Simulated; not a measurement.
# Loss of STM corrugation with tip height on missing-row Cu(100)-(2×1)

## What is wanted

A computed constant-current image at +0.5 V sample bias shows the rows of a Cu(100)-(2×1) missing-row surface with a known corrugation at one tip height. The group needs to know how much remains when the tip is drawn back, since this decides whether the rows still stand out above the noise at a gentler set point. Clean Cu(100) normally keeps its unreconstructed top layer, so the surface treated here is a model structure.

| quantity | symbol | value | unit | origin |
| --- | --- | --- | --- | --- |
| longer side of the surface cell | a | 5.105 | Å | computed [1] |
| sine of the angle between its sides | sinγ | 1.000 | – | computed [1] |
| decay constant of the planar mean of the density of the window (half the slope of its logarithm) | κ | 1.117 | 1/Å | computed [1] |
| lower tip height over the top atom | z_1 | 3 | Å | chosen condition |
| greater tip height | z_2 | 4.5 | Å | chosen condition |
| corrugation, highest less lowest point, at the lower height | Δz_1 | 0.6920 | Å | computed [1] |

[1] Computed: unnamed code, plane-wave DFT, LDA, built-in PAW; Tersoff-Hamann images.

Each height names a set point: the tip follows the surface on which the density equals its lateral mean at that height. For the surface cell, "computed [1]" means the cell in which the calculation was run. Its side a was set from the measured lattice constant of copper and is not an LDA result.

## The model

The tip is taken to follow a surface of constant density of the states in the bias window (Tersoff–Hamann). Outside a flat barrier, a wave with parallel wavevector k falls as exp(−√(κ² + k²) z). The density is a sum of products of two such waves, and a product whose wavevectors differ by G gives a ripple with the period of the rows.

The mean density is taken to fall as exp(−2κz). The rate of the ripple depends on where in the surface zone its states lie:

- Two waves at ±G/2, the zone edge, give the slowest ripple, with rate 2√(κ² + G²/4).
- A zone-centre state pairs its k = 0 wave with the wave at G, with rate κ + √(κ² + G²).

For k along G, states between centre and edge give rates between these two.

If the ripple has a small amplitude m relative to the mean, the constant-density surface has a trough-to-crest height

Δz = m/κ

The corrugation therefore falls as exp(−βz), where β is the rate of the ripple less that of the mean.

## The working

The shortest reciprocal vector belongs to the spacing of the rows:

G = 2π/(a sin γ) = 2π/(5.105 Å × 1.000) = 1.231 Å⁻¹

The two decay rates of the corrugation are

β_edge = 2√(κ² + G²/4) − 2κ = 2√(1.117² + 1.231²/4) − 2 × 1.117 = 0.3167 Å⁻¹

β_centre = √(κ² + G²) − κ = √(1.117² + 1.231²) − 1.117 = 0.5452 Å⁻¹

Drawing the tip back from 3 Å to 4.5 Å leaves

Δz₂(edge) = Δz₁ exp[−β_edge (z₂ − z₁)] = 0.6920 Å × exp(−0.3167 × 1.500) = 0.430 Å

Δz₂(centre) = Δz₁ exp[−β_centre (z₂ − z₁)] = 0.6920 Å × exp(−0.5452 × 1.500) = 0.305 Å

The assumption of a small ripple can be tested at the lower height. If the density falls equally fast over crest and trough, their ratio at fixed height is

M₁ = exp(2κΔz₁) = exp(2 × 1.117 × 0.6920) = 4.69

This is not a small modulation.

| quantity | by hand | reference | unit | hand value less reference |
| --- | --- | --- | --- | --- |
| corrugation at the greater height, zone-edge limit | 0.430 | 0.354 (a) | Å | +0.0760 (+21 %) |
| corrugation at the greater height, zone-centre limit | 0.305 | 0.354 (a) | Å | −0.0490 (−13.8 %) |

(a) Full calculation, as in [1].

## The answer and its doubt

In the computed images about half of the corrugation is left, roughly 0.35 Å. If the real surface behaves likewise, the rows still stand out when the height noise of the instrument is well below this. The simple law gives 44 to 62 %, and the LDA images give 51 %. Because κ, Δz₁ and the cell are those of the reference calculation, the comparison tests only the decay law, not the images themselves. The images have two limits of their own. The slab is only a few atomic layers thick, and no thicker one is compared here. The program also warned that the exchange-correlation potential is rough where the density is thin, and the tip heights lie in that region. How much either changes the share that is left has not been tested.

The computed value lies between the two estimates, but they are not strict bounds. Two errors of opposite sign move both of them.

**The strong ripple makes the estimates too high.** For a single cosine, M = (1 + m)/(1 − m) and Δz = ln M/(2κ). The value of M₁ then means m ≈ 0.65, whereas the small-ripple relation would give about 0.77. Reducing m by the same exponentials and converting back, with m taken as equal at the heights of crest and trough, lowers both estimates by roughly 10 to 15 %. That removes more than half of the excess of the zone-edge estimate and takes the zone-centre estimate further below the reference. The computed profile across the rows at 3 Å is close to the one this conversion assumes, so it serves as a fair first correction.

**The single κ makes the estimates too low.** The planar mean also contains waves with k ≠ 0, which fall faster than the k = 0 wave. Its κ is therefore somewhat larger than the one that belongs in the ripple rates. Lowering κ in those rates alone, by 0.03 Å⁻¹ for example, reduces both β by about 0.05 Å⁻¹ and raises both estimates by about 8 %. The work function from the full calculation supports a shift of this order: it puts the decay constant of the k = 0 wave a few hundredths of Å⁻¹ below that of the planar mean.

The position of the computed value between the estimates therefore does not show which part of the zone carries the image.

For a real microscope, the barrier is the mean of the tip and sample work functions, lowered by the image force, which the LDA potential lacks. A barrier 10 % lower reduces κ by about 5 % and, at fixed Δz₁, the remaining corrugation by 2 to 3 %. An error of 0.1 Å in the retraction matters slightly more, at 3 to 5 %. The starting height is a more serious concern: a tip atom 3 Å above a copper atom is close to bonding distance, where forces and relaxation can change the image.

## What would do better

The density of the bias window should be split into its lateral Fourier components at several heights, and the mean and the first ripple fitted separately. Sorting the ripple by k would show which states carry it. The images should also be repeated on a thicker slab, to see whether the share that is left stays the same. In an experiment, corrugation should be recorded at several set points with a calibrated retraction, starting farther out, where the ripple is weaker and the tip disturbs the surface less.

## A neighbouring quantity

The same law gives the fading of the atomic corrugation along the rows. Its period is half as long, so its G is twice as large and it should vanish much sooner as the tip retracts. In the computed images it is only about 0.01 Å at the lower height and has practically gone at the greater one, so the rows remain visible after the atoms along them can no longer be told apart.

Wall times in the study that this comes from, which may hold more runs than are used here (LDA, Cu, 7 atoms, cutoff 420 eV), all on 4 threads of Arm Neoverse V1, shared host:

| run | k-mesh | wall time |
| --- | --- | --- |
| relaxation of atoms | 6×11×1 | 91 s |
| SCF and DOS | 12×24×1 | 98 s |
